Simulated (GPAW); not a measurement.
Entries from a set of simulations; values are calculated unless marked as measured.

```cif
data_w2ccl2
_symmetry_space_group_name_H-M 'P 1'
_symmetry_Int_Tables_number 1
_cell_length_a 3.3788
_cell_length_b 3.3788
_cell_length_c 21.4524
_cell_angle_alpha 90.000
_cell_angle_beta 90.000
_cell_angle_gamma 120.000
_cell_volume 212.09
loop_
_atom_site_label
_atom_site_type_symbol
_atom_site_fract_x
_atom_site_fract_y
_atom_site_fract_z
_atom_site_occupancy
Cl1 Cl 0.33333 0.66667 0.37292 1
W2 W 0.66667 0.33333 0.45722 1
C3 C 0.00000 0.00000 0.50000 1
W4 W 0.33333 0.66667 0.54278 1
Cl5 Cl 0.66667 0.33333 0.62708 1
_calc_subject 'W2CCl2 MXene monolayer: work function by functional and basis'
_calc_method 'GPAW, PAW setups; slab in vacuum (and 2 further levels or steps)'
_calc_program 'GPAW 26.7.0'
_calc_settings_of_one_run 'mode pw, cutoff 500 eV, PBE, k mesh (12, 12), fermi-dirac smearing, smearing width 0.05 eV, nbands 160, dipole on, probe 5.8 Å, vac 8 Å'
_calc_cost '10 runs, 47 min in all on 1 thread of Arm Neoverse V1, shared host (the runs of this entry)'
_calc_notes 'The layer’s cell and atoms come from the relaxation; spin-orbit coupling and temperature are left out.'
_calc_work_function_upper_and_lower_face '4.029 and 4.036 eV'
_calc_dipole_along_the_normal '4.9e-4 e Å'
```

[Logs are printed without paths, hosts, clocks, repeated set-up lines and the standing remarks that a program may print on its own settings, such as how far it seeks lower states.]

[Hosts, paths, dates, database ids (printed as entryN), source tags and the programs' standing remarks are cut or masked in the printed files.]
